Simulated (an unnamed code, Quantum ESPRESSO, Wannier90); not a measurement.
# straight Ru chain, spacing 2.25 Å: Wannier functions and conductance, part 4 of 6

Aim: a Wannier model and the conductance steps that follow from it, for this wire: straight Ru chain, spacing 2.25 Å.

Quantum ESPRESSO 7.5 and Wannier90 3.1.0; plane-wave DFT, LDA, GBRV ultrasoft pseudopotentials; cross-check by the unnamed code with PAW datasets.

So far. Step 2 (Ground state): The run needed 11 iterations to bring the estimated error under 1e-07 Ry. Step 6 (Localisation, bands and conductance, with dis_win_max − …): The outer window must hold at least num_wann states at every k: widen it, with enough bands computed to fill it.

## (9) Localisation, bands and conductance

Level of this step: maximally localised Wannier functions and ballistic conductance; plane-wave DFT, LDA, GBRV ultrasoft pseudopotentials (Wannier90).

After disentangling and localising, transport_mode = bulk builds principal layers from hoppings within dist_cutoff and counts open channels.

Input file wan.win:

```
num_wann = 9
num_bands = 37
num_iter = 200
num_print_cycles = 20
conv_tol = 1e-8
conv_window = 5
guiding_centres = true
dis_num_iter = 1500
dis_conv_tol = 1e-8
dis_win_min = -13.6431
dis_win_max = 17.3569
dis_froz_max = -1.1431
search_shells = 120
fermi_energy = -2.6431

transport = true
transport_mode = bulk
one_dim_axis = z
dist_cutoff = 17.9
dist_cutoff_mode = one_dim
tran_win_min = -4.0
tran_win_max = 2.0
tran_energy_step = 0.02

bands_plot = true
bands_num_points = 96
begin kpoint_path
G 0.0 0.0 0.0 Z 0.0 0.0 0.5
end kpoint_path

begin projections
Ru:s;p;d
end projections

begin unit_cell_cart
ang
  8.0000000000 0.0000000000 0.0000000000
  0.0000000000 8.0000000000 0.0000000000
  0.0000000000 0.0000000000 2.2500000000
end unit_cell_cart

begin atoms_frac
  Ru 0.0000000000 0.0000000000 0.0000000000
end atoms_frac

mp_grid = 1 1 16
begin kpoints
  0.0 0.0 0.0000000000
  0.0 0.0 0.0625000000
  0.0 0.0 0.1250000000
  0.0 0.0 0.1875000000
  0.0 0.0 0.2500000000
  0.0 0.0 0.3125000000
  0.0 0.0 0.3750000000
  0.0 0.0 0.4375000000
  0.0 0.0 0.5000000000
  0.0 0.0 0.5625000000
  0.0 0.0 0.6250000000
  0.0 0.0 0.6875000000
  0.0 0.0 0.7500000000
  0.0 0.0 0.8125000000
  0.0 0.0 0.8750000000
  0.0 0.0 0.9375000000
end kpoints
```

The run is started by

```
$ OMP_NUM_THREADS=1 wannier90.x wan > wan.run.log
```

What it wrote:

```text
[banner, memory and clock lines left out]
+---------------------------------------------------+
             |                                                   |
             |                   WANNIER90                       |
             |                                                   |
             +---------------------------------------------------+
             |                                                   |
             |        Welcome to the Maximally-Localized         |
             |        Generalized Wannier Functions code         |
             |                             |
             |                                                   |
             |                                                   |
             |  Wannier90 Developer Group:                       |
             |    Giovanni Pizzi    (EPFL)                       |
             |    Valerio Vitale    (Cambridge)                  |
             |    David Vanderbilt  (Rutgers University)         |
             |    Nicola Marzari    (EPFL)                       |
             |    Ivo Souza         (Universidad del Pais Vasco) |
             |    Arash A. Mostofi  (Imperial College London)    |
             |    Jonathan R. Yates (University of Oxford)       |
             |                                                   |
             |  For the full list of Wannier90 3.x authors,      |
             |  please check the code documentation and the      |
             |  README on the GitHub page of the code            |
             |                                                   |
             |                                                   |
             |                                                   |
             |  [ref] "Wannier90 as a community code:            |
             |        new features and applications",            |
             |        165902 (2020).                             |
             |            |
             |                                                   |
             |  in any publications arising from the use of      |
             |                                                   |
             |  [ref] "Maximally Localized Generalised Wannier   |
             |         Functions for Composite Energy Bands"     |
             |         N. Marzari and D. Vanderbilt              |
             |         Phys. Rev. B 56 12847 (1997)              |
             |                                                   |
             |  [ref] "Maximally Localized Wannier Functions     |
             |         for Entangled Energy Bands"               |
             |         I. Souza, N. Marzari and D. Vanderbilt    |
             |         Phys. Rev. B 65 035109 (2001)             |
             |                                                   |
             |                                                   |
             | Copyright (c) 1996-2020                           |
             |        The Wannier90 Developer Group and          |
             |        individual contributors                    |
             |                                                   |
             |      Release: 3.1.0        5th March    2020      |
             |                                                   |
             | This program is free software; you can            |
             | redistribute it and/or modify it under the terms  |
             | of the GNU General Public License as published by |
             | the Free Software Foundation; either version 2 of |
             | the License, or (at your option) any later version|
             |                                                   |
             | This program is distributed in the hope that it   |
             | will be useful, but WITHOUT ANY WARRANTY; without |
             | even the implied warranty of MERCHANTABILITY or   |
             | FITNESS FOR A PARTICULAR PURPOSE. See the GNU     |
             | General Public License for more details.          |
             |                                                   |
             | You should have received a copy of the GNU General|
             | Public License along with this program; if not,   |
             | write to the Free Software Foundation, Inc.,      |
             | 675 Mass Ave, Cambridge, MA 02139, USA.           |
             |                                                   |
             +---------------------------------------------------+
             +---------------------------------------------------+

 ******************************************************************************
 * -> Using CODATA 2006 constant values                                       *
 *    (                      *
 * -> Using Bohr value from CODATA                                            *
 ******************************************************************************

 Running in serial (with parallel executable)

                                    ------
                                    SYSTEM
                                    ------

                              Lattice Vectors (Ang)
                    a_1     8.000000   0.000000   0.000000
                    a_2     0.000000   8.000000   0.000000
                    a_3     0.000000   0.000000   2.250000

                   Unit Cell Volume:     144.00000  (Ang^3)

                        Reciprocal-Space Vectors (Ang^-1)
                    b_1     0.785398   0.000000   0.000000
                    b_2     0.000000   0.785398   0.000000
                    b_3     0.000000   0.000000   2.792527

 *----------------------------------------------------------------------------*
 |   Site       Fractional Coordinate          Cartesian Coordinate (Ang)     |
 +----------------------------------------------------------------------------+
 | Ru   1   0.00000   0.00000   0.00000   |    0.00000   0.00000   0.00000    |
 *----------------------------------------------------------------------------*
                                ------------
                                K-POINT GRID
                                ------------

             Grid size =  1 x  1 x 16      Total points =   16

 *---------------------------------- MAIN ------------------------------------*
 |  Number of Wannier Functions               :                 9             |
 |  Number of Objective Wannier Functions     :                 9             |
 |  Number of input Bloch states              :                37             |
 |  Output verbosity (1=low, 5=high)          :                 1             |
[...]
Sum of centres and spreads (  0.763779, -0.012118, -3.374915 )    12.21440614

     40    -0.164E-03     0.0381773073       12.2144061422       3.81  <-- CONV
        O_D=      0.0363388 O_OD=      2.4706910 O_TOT=     12.2144061 <-- SPRD
 Delta: O_D= -0.2594894E-04 O_OD= -0.1375896E-03 O_TOT= -0.1635385E-03 <-- DLTA
 Cycle:     60
[...]
Sum of centres and spreads (  0.761933, -0.177043, -3.374887 )    12.16400140

     60    -0.113E-01     0.2584107139       12.1640013955       3.83  <-- CONV
        O_D=      0.0509853 O_OD=      2.4056398 O_TOT=     12.1640014 <-- SPRD
 Delta: O_D=  0.7514977E-02 O_OD= -0.1884542E-01 O_TOT= -0.1133044E-01 <-- DLTA
 Cycle:     80
[...]
Sum of centres and spreads (  0.762165, -0.164777, -3.374931 )    11.97576362

     80    -0.500E-02     0.2186613114       11.9757636181       3.85  <-- CONV
        O_D=      0.0626280 O_OD=      2.2057592 O_TOT=     11.9757636 <-- SPRD
 Delta: O_D=  0.5863485E-03 O_OD= -0.5585146E-02 O_TOT= -0.4998797E-02 <-- DLTA
 Cycle:    100
[...]
Sum of centres and spreads (  0.761823, -0.131489, -3.374917 )    11.93882748

    100    -0.453E-03     0.0672804496       11.9388274837       3.87  <-- CONV
        O_D=      0.0607346 O_OD=      2.1707165 O_TOT=     11.9388275 <-- SPRD
 Delta: O_D= -0.1095664E-03 O_OD= -0.3436800E-03 O_TOT= -0.4532464E-03 <-- DLTA

 Writing checkpoint file wan.chk... done

 Cycle:    120
[...]
Sum of centres and spreads (  0.762070, -0.119591, -3.374908 )    11.92809595

    120    -0.739E-03     0.0728444316       11.9280959514       3.90  <-- CONV
        O_D=      0.0566659 O_OD=      2.1640537 O_TOT=     11.9280960 <-- SPRD
 Delta: O_D= -0.3247453E-03 O_OD= -0.4138950E-03 O_TOT= -0.7386403E-03 <-- DLTA
 Cycle:    140
[...]
Sum of centres and spreads (  0.764468, -0.110471, -3.374919 )    11.91254798

    140    -0.106E-02     0.0981658201       11.9125479799       3.92  <-- CONV
        O_D=      0.0540526 O_OD=      2.1511190 O_TOT=     11.9125480 <-- SPRD
 Delta: O_D= -0.1022297E-04 O_OD= -0.1047691E-02 O_TOT= -0.1057914E-02 <-- DLTA
 Cycle:    160
[...]
Sum of centres and spreads (  0.766254, -0.092669, -3.374925 )    11.88293525

    160    -0.131E-02     0.1133501057       11.8829352477       3.94  <-- CONV
        O_D=      0.0505582 O_OD=      2.1250007 O_TOT=     11.8829352 <-- SPRD
 Delta: O_D=  0.1058542E-03 O_OD= -0.1415685E-02 O_TOT= -0.1309831E-02 <-- DLTA
 Cycle:    180
[...]
Sum of centres and spreads (  0.764938, -0.063549, -3.374919 )    11.84009678

    180    -0.268E-02     0.1428686414       11.8400967811       3.96  <-- CONV
        O_D=      0.0456163 O_OD=      2.0871041 O_TOT=     11.8400968 <-- SPRD
 Delta: O_D= -0.1588770E-04 O_OD= -0.2664828E-02 O_TOT= -0.2680715E-02 <-- DLTA
 Cycle:    200
[...]
Sum of centres and spreads (  0.767347, -0.039254, -3.374921 )    11.79995095

    200    -0.173E-02     0.1228677693       11.7999509475       3.98  <-- CONV
        O_D=      0.0432666 O_OD=      2.0493080 O_TOT=     11.7999509 <-- SPRD
 Delta: O_D= -0.8486595E-04 O_OD= -0.1644350E-02 O_TOT= -0.1729216E-02 <-- DLTA

 Writing checkpoint file wan.chk... done

 Final State
[...]
WF centre and spread    2  (  0.239416,  0.185937, -3.374889 )     1.88393522
  WF centre and spread    3  ( -1.362633,  0.024130, -0.000066 )     1.68424894
  WF centre and spread    4  (  0.029146, -0.904449,  0.000013 )     1.57115084
  WF centre and spread    5  (  0.075428,  0.027227,  0.000569 )     0.89622010
  WF centre and spread    6  ( -0.027937,  0.000581, -0.000503 )     0.85052428
  WF centre and spread    7  (  0.000489, -0.033774,  0.000006 )     0.84610350
  WF centre and spread    8  ( -0.023333,  0.647875,  0.000036 )     1.33852051
  WF centre and spread    9  ( -0.006759, -0.031480,  0.000005 )     0.90116044
  Sum of centres and spreads (  0.767347, -0.039254, -3.374921 )    11.79995095

         Spreads (Ang^2)       Omega I      =     9.707376354
        ================       Omega D      =     0.043266633
                               Omega OD     =     2.049307960
    Final Spread (Ang^2)       Omega Total  =    11.799950947

 Writing checkpoint file wan.chk... done

 *---------------------------------------------------------------------------*
 |                               PLOTTING                                    |
 *---------------------------------------------------------------------------*

 Translated centres
    translation centre in fractional coordinate:  0.000000  0.000000  0.000000
  WF centre     1  (  1.843530,  0.044699, -0.000092 )
  WF centre     2  (  0.239416,  0.185937, -1.124889 )
  WF centre     3  ( -1.362633,  0.024130, -0.000066 )
  WF centre     4  (  0.029146, -0.904449,  0.000013 )
  WF centre     5  (  0.075428,  0.027227,  0.000569 )
  WF centre     6  ( -0.027937,  0.000581, -0.000503 )
  WF centre     7  (  0.000489, -0.033774,  0.000006 )
  WF centre     8  ( -0.023333,  0.647875,  0.000036 )
  WF centre     9  ( -0.006759, -0.031480,  0.000005 )

 Calculating interpolated band-structure

 *---------------------------------------------------------------------------*
 |                              TRANSPORT                                    |
 *---------------------------------------------------------------------------*

 Calculation of Quantum Conductance and DoS: bulk mode

 Maximum imaginary part of the real-space Hamiltonian:     0.112154

     Maximum real part of the real-space Hamiltonian at each lattice point
            Lattice point R           Max |H_ij(R)|
                  -9                     0.000000
                  -8                     0.002418
                  -7                     0.004172
                  -6                     0.005788
                  -5                     0.008204
                  -4                     0.015455
                  -3                     0.110552
                  -2                     0.409561
                  -1                     2.119823
                   0                     4.426663
                   1                     2.119823
                   2                     0.409561
                   3                     0.110552
                   4                     0.015455
                   5                     0.008204
                   6                     0.005788
                   7                     0.004172
                   8                     0.002418
                   9                     0.000000

 Number of unit cells inside the principal layer:     8
 Number of Wannier Functions inside the principal layer:    72

 Calculating quantum conductance and density of states... done

 All done: wannier90 exiting
[key lines of the parts left out:]
|  Fermi energy (eV)                         :            -2.643             |
```

This step gave:

```
lead channels at the Fermi level, one spin                                        : 6.000
total spread                                                                      : 11.80 Å²
gauge-invariant spread                                                            : 9.707 Å²
largest misfit to plane-wave levels between mesh points, inside the frozen window : 0.04935 eV
```

Per spin. Quantum conductance of the perfect wire, open channels against energy, zero at the Fermi level:

energy (eV), quantum conductance of the perfect wire, open channels and a bar from the least value:
```
   -4.000       1.00 
   -3.800       3.00 ############
   -3.600       3.00 ############
   -3.400       3.00 ############
   -3.200       3.00 ############
   -3.000       3.00 ############
   -2.800       3.00 ############
   -2.600       3.00 ############
   -2.400       3.00 ############
   -2.200       3.00 ############
   -2.000       3.00 ############
   -1.800       3.00 ############
   -1.600       3.00 ############
   -1.400       3.00 ############
   -1.200       6.00 ##############################
   -1.020       6.00 ##############################
   -0.800       6.00 ##############################
   -0.600       6.00 ##############################
   -0.400       6.00 ##############################
   -0.200       6.00 ##############################
    0.000       6.00 ##############################
    0.200       6.00 ##############################
    0.400       4.00 ##################
    0.600       4.00 ##################
    0.800       4.00 ##################
    1.000       4.00 ##################
    1.200       4.00 ##################
    1.400       4.00 ##################
    1.600       4.00 ##################
    1.800       3.00 ############
    2.000       3.00 ############
```

Wannier functions:

```tsv
no.	x (Å)	y (Å)	z (Å)	spread (Å²)
1	1.844	0.0447	-9.20e-5	1.828
2	0.2394	0.1859	-3.375	1.884
3	-1.363	0.02413	-6.60e-5	1.684
4	0.02915	-0.9044	1.30e-5	1.571
5	0.07543	0.02723	5.69e-4	0.8962
6	-0.02794	5.81e-4	-5.03e-4	0.8505
7	4.89e-4	-0.03377	6.00e-6	0.8461
8	-0.02333	0.6479	3.60e-5	1.339
9	-0.006759	-0.03148	5.00e-6	0.9012
```

Electronic bands along the path, in eV, zero at the Fermi level; # counts the bands kept:

```tsv
point	#1	#2	#3	#4	#5	#6	#7	#8
Γ	-5.45	-1.33	-1.32	-1.24	2.31	2.31	3.18	3.68
halfway	-1.65	-1.65	-1.36	-0.61	-0.61	0.53	6.43	7.22
Z	-3.83	-3.83	0.21	0.21	1.71	7.87	10.47	10.69
```

The electronic bands as a text plot (rows in eV, shown from -5.4 to 8.0 only):

```
    7.7 |                             **** **                ****
    7.2 |                         ****  ***                **
    6.6 |                      ***  ****                 **
    6.0 |                  **** ****                   **
    5.5 |              **** ****                      *
    4.9 |          *********                        **
    4.4 |     *********                           **
    3.8 |**********                              *
    3.2 |*****                                 **
    2.7 |                                    **
    2.1 |******                            **
    1.6 |      ***                       **            **********
    1.0 |         ****                ***         *****
    0.4 |             ***         ****       *****         ******
   -0.1 |                *********        *****************
   -0.7 |           **********************
   -1.2 |*******************     ******
   -1.8 |                         ******
   -2.4 |                      ***      *****
   -2.9 |                    **              ******
   -3.5 |                 ***                      **********
   -4.0 |              ***                                   ****
   -4.6 |          ****
   -5.2 |**********
         Γ                                                      Z
```

Bands and channels are those of the Wannier model: bands that were not projected, and all outside the frozen window, are missing or only approximate.

Disentanglement stopped at its cap on iterations, so these spreads are not final.

At least 2 of the functions sit far from every atom, off the bonds: the outer window has let in states of the vacuum, so the basis is not the atomic one that was projected.

## (10) Neighbour list from wannier90 -pp, with dis_froz_max − E_F = -2.0

How much does a setting matter? One run is repeated with a change.

wan_w.win is the input of step 9 with these lines changed:

```diff
@@ -11,3 +11,3 @@
 dis_win_max = 17.3569
-dis_froz_max = -1.1431
+dis_froz_max = -4.6431
 search_shells = 120
```

The run is started by

```
$ OMP_NUM_THREADS=1 wannier90.x -pp wan_w > wan_w.pp.log
```

## (11) Overlaps and projections

The same post-processing, on the changed run.

Input file wan_w.p2w.in:

```
&inputpp
  prefix = 'nscf'
  outdir = './out'
  seedname = 'wan_w'
  write_mmn = .true.
  write_amn = .true.
  write_unk = .false.
/
```

The run is started by

```
$ OMP_NUM_THREADS=1 mpirun -n 4 pw2wannier90.x -in wan_w.p2w.in > wan_w.p2w.out
```

(Part 4 of 6 ends here.)

[Logs are printed without paths, hosts, clocks, repeated set-up lines and the standing remarks that a program may print on its own settings, such as how far it seeks lower states.]

[Hosts, paths, dates, database ids (printed as entryN), source tags and the programs' standing remarks are cut or masked in the printed files.]

[Maps of the electrostatic potential energy from the unnamed code leave out the sawtooth potential of an applied field or a dipole correction, so their vacuum need not be flat; planar profiles and work functions include it.]
